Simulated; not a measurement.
# Simulated STM of Ag(100)-p(2x2)-O, top site

What would an STM show on Ag(100)-p(2x2)-O, top site at several biases?

Calculated with an electronic-structure code; plane-wave DFT, PBE, built-in PAW, in the first sound run; inputs show where later runs differ.

### Step 1. The starting structure

The cell holds 17 atoms: 16 Ag and 1 O. Its edges and angles: a = 5.784 Å, b = 5.784 Å, c = 25.287 Å, α = 90.0°, β = 90.0°, γ = 90.0°. Vacuum lies along c.

### Step 2. Relaxation

The structure is relaxed first, because levels and dipoles at a surface follow the positions of the outer atoms.

File input.yaml:

```yaml
crystal:
  lattice:
    - [5.7841334701, 0.0, 0.0]
    - [0.0, 5.7841334701, 0.0]
    - [0.0, 0.0, 25.2867862347]
  atoms:
    - { symbol: Ag, position: [0.25, 0.25, 0.3361439418] }
    - { symbol: Ag, position: [0.25, 0.75, 0.3361439418] }
    - { symbol: Ag, position: [0.75, 0.25, 0.3361439418] }
    - { symbol: Ag, position: [0.75, 0.75, 0.3361439418] }
    - { symbol: Ag, position: [0.0, 0.0, 0.4170162195] }
    - { symbol: Ag, position: [0.0, 0.5, 0.4170162195] }
    - { symbol: Ag, position: [0.5, 0.0, 0.4170162195] }
    - { symbol: Ag, position: [0.5, 0.5, 0.4170162195] }
    - { symbol: Ag, position: [0.25, 0.25, 0.4978884973] }
    - { symbol: Ag, position: [0.25, 0.75, 0.4978884973] }
    - { symbol: Ag, position: [0.75, 0.25, 0.4978884973] }
    - { symbol: Ag, position: [0.75, 0.75, 0.4978884973] }
    - { symbol: Ag, position: [0.0, 0.0, 0.5787607751] }
    - { symbol: Ag, position: [0.0, 0.5, 0.5787607751] }
    - { symbol: Ag, position: [0.5, 0.0, 0.5787607751] }
    - { symbol: Ag, position: [0.5, 0.5, 0.5787607751] }
    - { symbol: O, position: [0.0, 0.0, 0.6638560582] }
kpoints:
  mp_grid: { grid: [5, 5, 1] }
hamiltonian:
  xc: pbe
scf:
  occupations: { method: fermi_dirac, width: 0.1 }
  convergence: { dr2_threshold: 1.0e-08 }
efield:
  axis: 3
  dipole_correction: true
  ramp_position: 0.97
  ramp_width: 0.06
relax:
  f_tol: 0.015
  max_steps: 90
  constraints: [{ sites: [0, 1, 2, 3, 4, 5, 6, 7] }]
output:
  write_potential: true
  write_density: true
  volumetric_format: npy
```

Run with:

```bash
> dft run input.yaml --threads 8 --pin off --max-ram 12288MiB --backend cpu --events-out ev --progress --plain --runs-dir out
```

Numbers of over 12 decimals in the logs are rounded to 6 here.

Output:

```text
Engine: dft, aarch64-unknown-linux-gnu
Pseudopotentials: kind: paw
Pseudopotential: Ag, paw, valence charge 19, recommended cutoff 420 eV (normal), Ag.paw
Pseudopotential: O, paw, valence charge 6, recommended cutoff 420 eV (normal), O.paw
Functional definition: PBE
  parameter kappa = 0.804
  parameter beta = 0.066725
  exchange = pbe_x(kappa = kappa, mu = beta*pi^2/3)
  correlation = pbe_c(beta = beta)
Crystal: 17 atoms, lattice volume = 846.000 Å³
Basis set: ecut = 420 eV, 16625 PW (Γ), exchange–correlation on 80×80×360 points (8 copies of the dense FFT grid, shifted against one another)
Bands: 186, of which v1, the nominal top of the filled ones, is band 155 counted from 1 (154 counted from 0)
Symmetry: 8 space group operations
Space group: P4mm (ITA 99), of the structure as read, at distance tolerance 9.5e-5 Å
k-points: 6 of 25
Non-local potential: Ag, projectors of the file, l = 0: 3, l = 1: 2, l = 2: 2, l = 3: 1
Non-local potential: O, projectors of the file, l = 0: 2, l = 1: 2, l = 2: 1
PAW form: soft (Blöchl's): semilocal exchange-correlation on the pseudo side does not see the compensation charge
PAW one-centre angular grid: Ag, 590 points (default); XC on 64 Gauss nodes
PAW one-centre angular grid: O, 110 points (default); XC on 64 Gauss nodes
Initial density: superposition of atomic densities (neutral atoms: chi_scale 0, normalization atom), corrected by the library's trained network
Initial wavefunctions: pseudopotential atomic-orbital guess
Functional: x = pbe(κ = 0.804, μ = 0.219515), c = pbe(β = 0.066725)
SCF iter   1: F=—  HF=-122008.896228 eV  |F-HF|=—  |Δ(HF+E_count)|=         —  Δρ=1.89e-3  dr2=6.25e-2  ethr=1.77e-3  p=-0.496 e·Å  D=-1.06e-1 V/Å  ΔV_dip=2.68 eV  dr2_dipole=1.24e-2  V_vac-E_F(+/−)=6.83/4.15 eV  ⟨swp⟩=8.3  Hψ=4715  notcnv=0  defer=59
efield: sawtooth ramp at fractional position 0.9700 (set: `efield.ramp_position`, or a place that a band, a saddle search or an elastic batch's reference lends), width 0.0600; the density the first Hamiltonian is built on has a dipole p = -0.496 e·Å; the dipole correction subtracts the counter field D = -1.06e-1 V/Å, which shifts the + side's vacuum level by +2.68 eV against the − side's; the planar-averaged density in the ramp window peaks in size at 4.8e-6 e/Å³
preconditioner: auto → LDOS  [metal: Δε(μ)=0.020 eV  Ē_g=9.087 eV  σ=0.100 eV  W_gap=0.05  n_scr=166 (ndim 8)  ℏωp=17.2 eV  f_vac=0.614  D(μ)=7.27/eV (n_scr^D=30)  β→1.0]
SCF iter   2: F=—  HF=-122008.925455 eV  |F-HF|=—  |Δ(HF+E_count)|=   2.92e-2  Δρ=1.51e-3  dr2=1.84e-2  ethr=2.02e-5  p=-0.498 e·Å  D=-1.07e-1 V/Å  ΔV_dip=2.70 eV  dr2_dipole=2.11e-3  V_vac-E_F(+/−)=6.94/4.25 eV  ⟨swp⟩=2.7  Hψ=2358  notcnv=0  defer=90
SCF iter   3: F=—  HF=-122008.922187 eV  |F-HF|=—  |Δ(HF+E_count)|=   3.27e-3  Δρ=6.44e-4  dr2=3.31e-3  ethr=5.95e-6  p=-0.502 e·Å  D=-1.07e-1 V/Å  ΔV_dip=2.72 eV  dr2_dipole=1.09e-4  V_vac-E_F(+/−)=6.95/4.23 eV  ⟨swp⟩=2.7  Hψ=2074  notcnv=0  defer=90
SCF iter   4: F=—  HF=-122008.921522 eV  |F-HF|=—  |Δ(HF+E_count)|=   6.65e-4  Δρ=1.25e-4  dr2=2.03e-4  ethr=1.07e-6  p=-0.504 e·Å  D=-1.08e-1 V/Å  ΔV_dip=2.72 eV  dr2_dipole=2.44e-5  V_vac-E_F(+/−)=6.95/4.23 eV  ⟨swp⟩=3.3  Hψ=2118  notcnv=0  defer=90
SCF iter   5: F=—  HF=-122008.921584 eV  |F-HF|=—  |Δ(HF+E_count)|=   6.21e-5  Δρ=5.34e-5  dr2=2.78e-5  ethr=6.56e-8  p=-0.505 e·Å  D=-1.08e-1 V/Å  ΔV_dip=2.73 eV  dr2_dipole=3.73e-9  V_vac-E_F(+/−)=6.96/4.23 eV  ⟨swp⟩=2.0  Hψ=1576  notcnv=0  defer=90
SCF iter   6: F=—  HF=-122008.921471 eV  |F-HF|=—  |Δ(HF+E_count)|=   1.13e-4  Δρ=1.97e-5  dr2=4.04e-6  ethr=8.96e-9  p=-0.505 e·Å  D=-1.08e-1 V/Å  ΔV_dip=2.73 eV  dr2_dipole=8.70e-12  V_vac-E_F(+/−)=6.97/4.23 eV  ⟨swp⟩=2.0  Hψ=1579  notcnv=0  defer=90
SCF iter   7: F=—  HF=-122008.920997 eV  |F-HF|=—  |Δ(HF+E_count)|=   4.74e-4  Δρ=7.36e-6  dr2=5.05e-7  ethr=1.30e-9  p=-0.506 e·Å  D=-1.08e-1 V/Å  ΔV_dip=2.74 eV  dr2_dipole=2.97e-8  V_vac-E_F(+/−)=6.97/4.23 eV  ⟨swp⟩=2.2  Hψ=1650  notcnv=0  defer=86
SCF iter   8: F=—  HF=-122008.920998 eV  |F-HF|=—  |Δ(HF+E_count)|=   9.71e-7  Δρ=3.31e-6  dr2=1.07e-7  ethr=1.63e-10  p=-0.506 e·Å  D=-1.08e-1 V/Å  ΔV_dip=2.74 eV  dr2_dipole=8.61e-9  V_vac-E_F(+/−)=6.97/4.23 eV  ⟨swp⟩=3.2  Hψ=2210  notcnv=0  defer=86
SCF iter   9: F=-122008.920999 eV  HF=-122008.920998 eV  |F-HF|=3.42e-8  |Δ(HF+E_count)|=   1.70e-7  Δρ=7.93e-7  dr2=6.56e-9  ethr=3.23e-12  p=-0.506 e·Å  D=-1.08e-1 V/Å  ΔV_dip=2.74 eV  dr2_dipole=6.07e-10  V_vac-E_F(+/−)=6.97/4.23 eV  ⟨swp⟩=6.8  Hψ=7404  notcnv=0
SCF 1 converged in 9 iterations: F = -122008.920999 eV  dr2 = 6.56e-9
  greatest PAW one-centre occupation: 1.000 electrons in one spin orbital (limit 2), on the Ag atom at site 12 (counted from 0), in its partial waves of l = 0
relax step   1: F+E_penalty+E_count = -122008.92099851 eV  Δ(F+E_penalty+E_count) = +0.000e0 eV  max|allowed force component| = 2.082e0 eV/Å  Δτ_max = 0.0000 Å  (9 SCF iters, accepted)
Initial density: handed on by an earlier stage of this run
Initial wavefunctions: those handed on with the density
iter 1 solved again at ethr=2.80e-4 eV; its pass at ethr=3.10e-3 eV (dr2=8.70e-1 eV) is discarded
SCF iter   1: F=—  HF=-122009.370026 eV  |F-HF|=—  |Δ(HF+E_count)|=         —  Δρ=9.72e-3  dr2=8.12e-1  ethr=2.80e-4  p=-0.506 e·Å  D=-1.08e-1 V/Å  ΔV_dip=2.74 eV  dr2_dipole=3.27e-2  V_vac-E_F(+/−)=7.00/4.26 eV  ⟨swp⟩=1.5  Hψ=3879  notcnv=0  defer=96
efield: sawtooth ramp at fractional position 0.9700 (set: `efield.ramp_position`, or a place that a band, a saddle search or an elastic batch's reference lends), width 0.0600; the density the first Hamiltonian is built on has a dipole p = -0.506 e·Å; the dipole correction subtracts the counter field D = -1.08e-1 V/Å, which shifts the + side's vacuum level by +2.74 eV against the − side's; the planar-averaged density in the ramp window peaks in size at 1.3e-6 e/Å³
preconditioner: auto → LDOS  [metal: Δε(μ)=0.059 eV  Ē_g=9.074 eV  σ=0.100 eV  W_gap=0.14  n_scr=166 (ndim 8)  ℏωp=17.2 eV  f_vac=0.610  D(μ)=5.91/eV (n_scr^D=20)  β→1.0]
SCF iter   2: F=—  HF=-122009.300263 eV  |F-HF|=—  |Δ(HF+E_count)|=   6.98e-2  Δρ=3.90e-3  dr2=1.87e-1  ethr=2.62e-4  p=-0.397 e·Å  D=-8.49e-2 V/Å  ΔV_dip=2.15 eV  dr2_dipole=1.67e-2  V_vac-E_F(+/−)=6.35/4.21 eV  ⟨swp⟩=2.7  Hψ=1653  notcnv=0  defer=96
SCF iter   3: F=—  HF=-122009.272453 eV  |F-HF|=—  |Δ(HF+E_count)|=   2.78e-2  Δρ=1.92e-3  dr2=3.71e-2  ethr=6.04e-5  p=-0.432 e·Å  D=-9.23e-2 V/Å  ΔV_dip=2.33 eV  dr2_dipole=1.60e-5  V_vac-E_F(+/−)=6.56/4.22 eV  ⟨swp⟩=2.0  Hψ=1789  notcnv=0  defer=96
[...]
efield: sawtooth ramp at fractional position 0.9700 (set: `efield.ramp_position`, or a place that a band, a saddle search or an elastic batch's reference lends), width 0.0600; the density the first Hamiltonian is built on has a dipole p = -0.401 e·Å; the dipole correction subtracts the counter field D = -8.57e-2 V/Å, which shifts the + side's vacuum level by +2.17 eV against the − side's; the planar-averaged density in the ramp window peaks in size at 1.3e-6 e/Å³
preconditioner: auto → LDOS  [metal: Δε(μ)=0.051 eV  Ē_g=9.034 eV  σ=0.100 eV  W_gap=0.13  n_scr=166 (ndim 8)  ℏωp=17.2 eV  f_vac=0.612  D(μ)=6.20/eV (n_scr^D=20)  β→1.0]
SCF iter   2: F=—  HF=-122009.280439 eV  |F-HF|=—  |Δ(HF+E_count)|=   1.36e-3  Δρ=3.60e-4  dr2=1.28e-3  ethr=4.36e-6  p=-0.406 e·Å  D=-8.69e-2 V/Å  ΔV_dip=2.20 eV  dr2_dipole=1.33e-4  V_vac-E_F(+/−)=6.42/4.22 eV  ⟨swp⟩=2.2  Hψ=1906  notcnv=0  defer=98
SCF iter   3: F=—  HF=-122009.280460 eV  |F-HF|=—  |Δ(HF+E_count)|=   2.12e-5  Δρ=1.24e-4  dr2=1.72e-4  ethr=4.12e-7  p=-0.407 e·Å  D=-8.70e-2 V/Å  ΔV_dip=2.20 eV  dr2_dipole=8.48e-7  V_vac-E_F(+/−)=6.42/4.22 eV  ⟨swp⟩=2.8  Hψ=2120  notcnv=0  defer=98
SCF iter   4: F=—  HF=-122009.280456 eV  |F-HF|=—  |Δ(HF+E_count)|=   4.91e-6  Δρ=4.34e-5  dr2=1.85e-5  ethr=5.56e-8  p=-0.407 e·Å  D=-8.71e-2 V/Å  ΔV_dip=2.20 eV  dr2_dipole=1.38e-7  V_vac-E_F(+/−)=6.42/4.22 eV  ⟨swp⟩=2.8  Hψ=2201  notcnv=0  defer=98
SCF iter   5: F=—  HF=-122009.280204 eV  |F-HF|=—  |Δ(HF+E_count)|=   2.51e-4  Δρ=1.94e-5  dr2=4.48e-6  ethr=5.97e-9  p=-0.408 e·Å  D=-8.72e-2 V/Å  ΔV_dip=2.21 eV  dr2_dipole=3.26e-8  V_vac-E_F(+/−)=6.43/4.22 eV  ⟨swp⟩=2.8  Hψ=1666  notcnv=0  defer=98
SCF iter   6: F=—  HF=-122009.280206 eV  |F-HF|=—  |Δ(HF+E_count)|=   1.84e-6  Δρ=6.05e-6  dr2=4.72e-7  ethr=1.45e-9  p=-0.408 e·Å  D=-8.73e-2 V/Å  ΔV_dip=2.21 eV  dr2_dipole=5.98e-8  V_vac-E_F(+/−)=6.43/4.22 eV  ⟨swp⟩=2.0  Hψ=1605  notcnv=0  defer=98
SCF iter   7: F=—  HF=-122009.280206 eV  |F-HF|=—  |Δ(HF+E_count)|=   2.73e-7  Δρ=2.57e-6  dr2=8.40e-8  ethr=1.52e-10  p=-0.408 e·Å  D=-8.73e-2 V/Å  ΔV_dip=2.21 eV  dr2_dipole=1.92e-8  V_vac-E_F(+/−)=6.43/4.22 eV  ⟨swp⟩=2.0  Hψ=1566  notcnv=0  defer=98
SCF iter   8: F=—  HF=-122009.280206 eV  |F-HF|=—  |Δ(HF+E_count)|=   9.46e-8  Δρ=1.08e-6  dr2=1.21e-8  ethr=2.71e-11  p=-0.408 e·Å  D=-8.73e-2 V/Å  ΔV_dip=2.21 eV  dr2_dipole=2.31e-10  V_vac-E_F(+/−)=6.43/4.22 eV  ⟨swp⟩=2.0  Hψ=1562  notcnv=0  defer=98
SCF iter   9: F=-122009.280206 eV  HF=-122009.280206 eV  |F-HF|=3.93e-8  |Δ(HF+E_count)|=   7.77e-9  Δρ=2.63e-7  dr2=5.68e-10  ethr=3.23e-12  p=-0.408 e·Å  D=-8.73e-2 V/Å  ΔV_dip=2.21 eV  dr2_dipole=1.59e-12  V_vac-E_F(+/−)=6.43/4.22 eV  ⟨swp⟩=8.3  Hψ=6511  notcnv=0
SCF 4 converged in 9 iterations: F = -122009.280206 eV  dr2 = 5.68e-10
relax step   4: F+E_penalty+E_count = -122009.28020635 eV  Δ(F+E_penalty+E_count) = -1.414e-3 eV  max|allowed force component| = 8.117e-3 eV/Å  Δτ_max = 0.0265 Å  (9 SCF iters, accepted)
NSCF: frozen V_eff on 6 k-points
the band table was solved once a step of the walk had ended and its energy, with any forces and stress, was formed, with the checks that follow a solve (5561 applications of the Hamiltonian). They found nothing against the state; the energy, forces and stress were not computed again (output.eigenvalues in the input reference)
WARN: The output density's exchange-correlation potential varies sharply where the density is thin. Do not read a vacuum level from v_tot or v_xc, or from such a field of the output density. On a cell that repeats whose density bears no net charge and no dipole along the vacuum's axis use v_es (v_loc + v_h of the components); under efield.dipole_correction with no amplitude use v_es + v_field, which holds any externa [...]
SCF converged after 9 iterations
Free energy (F): -122009.280206 eV
Harris-Foulkes:  -122009.280206 eV  (|F-HF|=3.93e-8)
Internal energy: -122009.076713 eV  (E = F + TS)
E sigma→0 (E₀):  -122009.178460 eV
Entropy (-TS):   -0.203493 eV (-11.970 meV/atom)
Fermi energy:    2.069731 eV
Dipole field:    D = -0.087263 V/Å  (p = -0.407982 e·Å, saw-weighted, corrected)
Work function:   Φ+ = 6.4270 eV   Φ− = 4.2204 eV
Levels:          The Fermi level and band energies are counted from a zero that moves with the ramp; work functions are not
--- Per-component energies (eV) ---
  E_band       = -8353.464276
  E_kinetic    = 8601.823119
  E_local      = -524243.228551  (includes V_loc(G=0)·N_el)
  E_nonlocal   = 1334.055118
  E_hartree    = 258222.355146
  E_xc         = -3021.568517
  E_vxc        = -3838.144778  (∫ρ·V_xc dr)
  E_paw        = -62594.265650  (= ΣΔE_a)
  E_vpaw       = -6627.485750  (= ΣTr[D̂ρ^β])
  E_aug_tail   = 0.007431  (compensation charges beyond the density's cutoff)
  E_efield     = 0.017801  (sawtooth field / dipole correction)
  E_vefield    = -25.195444  (∫n·V_field dr)
  E_ewald      = 199691.727390
  E_smearing   = -0.203493  (= −TS)
  E_closure    = 0.000000  (closes the sum)
  Σ components = -122009.280206   (vs F -122009.280206, Δ=0.00e0)
--- Forces (eV/Å), atoms counted from 1 ---
  atom   1  Ag     0.01889141     0.01889141    -0.08250024
  atom   2  Ag     0.01889141    -0.01889141    -0.08250024
  atom   3  Ag    -0.01889141     0.01889141    -0.08250024
  atom   4  Ag    -0.01889141    -0.01889141    -0.08250024
  atom   5  Ag     0.00000000     0.00000000     0.13204845
  atom   6  Ag     0.00000000     0.00000000     0.07244619
  atom   7  Ag    -0.00000000     0.00000000     0.07244619
  atom   8  Ag    -0.00000000     0.00000000     0.05004770
  atom   9  Ag    -0.00368378    -0.00368378     0.00265905
  atom  10  Ag    -0.00368378     0.00368378     0.00265905
  atom  11  Ag     0.00368378    -0.00368378     0.00265905
  atom  12  Ag     0.00368378     0.00368378     0.00265905
  atom  13  Ag     0.00000000     0.00000000     0.00094973
  atom  14  Ag     0.00000000     0.00000000     0.00144554
  atom  15  Ag     0.00000000     0.00000000     0.00144554
  atom  16  Ag    -0.00000000     0.00000000    -0.00811675
  atom  17  O      0.00000000     0.00000000    -0.00335437
  max |Σ_I F_I| component: 6.56e-6 eV/Å
--- Band table (eV; the first three rows and the last of 6) ---
  k-point 0: bands = [... 151 lower, 1.6861, 1.6861, 1.7051, 1.7969, 2.2319, 2.2461, 2.4749, 2.9193, ... 27 higher]
  k-point 1: bands = [... 151 lower, 1.4600, 1.6372, 1.9595, 1.9786, 2.5641, 2.6154, 2.9500, 3.1471, ... 27 higher]
  k-point 2: bands = [... 151 lower, 1.3861, 1.7439, 2.1963, 2.5434, 2.5647, 3.2918, 3.3070, 3.3455, ... 27 higher]
  k-point 5: bands = [... 151 lower, 0.3543, 1.0352, 1.1685, 1.6467, 1.8084, 2.0444, 2.6576, 2.8845, ... 27 higher]
--- Relaxed structure (4 steps of the walk, 4 accepted, 0 SCFs on fresh bases) ---
  F+E_penalty+E_count = -122009.28020635 eV   max|allowed force component| = 8.117e-3 eV/Å
  atoms:
    - { symbol: Ag, position: [0.25, 0.25, 0.3361439418] }
    - { symbol: Ag, position: [0.25, 0.75, 0.3361439418] }
    - { symbol: Ag, position: [0.75, 0.25, 0.3361439418] }
    - { symbol: Ag, position: [0.75, 0.75, 0.3361439418] }
    - { symbol: Ag, position: [0.0, 0.0, 0.417016] }
    - { symbol: Ag, position: [0.0, 0.5, 0.417016] }
    - { symbol: Ag, position: [0.5, 0.0, 0.417016] }
    - { symbol: Ag, position: [0.5, 0.5, 0.417016] }
    - { symbol: Ag, position: [0.250884, 0.250884, 0.500649] }
    - { symbol: Ag, position: [0.250884, 0.749116, 0.500649] }
    - { symbol: Ag, position: [0.749116, 0.250884, 0.500649] }
    - { symbol: Ag, position: [0.749116, 0.749116, 0.500649] }
    - { symbol: Ag, position: [0, 0.0, 0.579151] }
    - { symbol: Ag, position: [0, 0.5, 0.586349] }
    - { symbol: Ag, position: [0.5, 0.0, 0.586349] }
    - { symbol: Ag, position: [0.5, 0.5, 0.581929] }
    - { symbol: O, position: [0, 0.0, 0.655732] }
```

The job ended after 1.7 min (8 threads of Arm Neoverse N1, shared host; peak memory 4.3 GiB).

Step by step:

```csv
step,energy less that of the first step (eV),largest force component (eV/Å)
1,0.0000,2.0822
2,-0.3441,0.5823
3,-0.3578,0.1718
4,-0.3592,0.0081
```

The run keeps the 8 symmetry operations that it works with, so distortions that break them were not tested.

The atoms that moved most (Å):

```csv
atom,dx,dy,dz,length
O17,0.000,0.000,-0.205,0.205
Ag14,0.000,0.000,0.192,0.192
Ag15,0.000,0.000,0.192,0.192
Ag16,0.000,0.000,0.080,0.080
Ag11,-0.005,0.005,0.070,0.070
Ag10,0.005,-0.005,0.070,0.070
Ag12,-0.005,-0.005,0.070,0.070
Ag9,0.005,0.005,0.070,0.070
```

This step gave:

```yaml
energy_at_zero_smearing: -122009.1785 eV
work_function_upper_face: 6.427 eV
work_function_lower_face: 4.220 eV
dipole_along_the_normal: -0.4080 e·Å
step_between_the_vacuum_levels: 2.207 eV
```

The relaxation took 4 steps and lowered the energy by 0.36 eV; the largest force on the free atoms ends at 0.0081 eV/Å.

The work function of the upper face is 6.43 eV.

[end of part 1 of 3]

[Logs are printed without paths, hosts, clocks, repeated set-up lines and the standing remarks that a program may print on its own settings, such as how far it seeks lower states.]

[Hosts, paths, dates, database ids (printed as entryN), source tags and the programs' standing remarks are cut or masked in the printed files.]
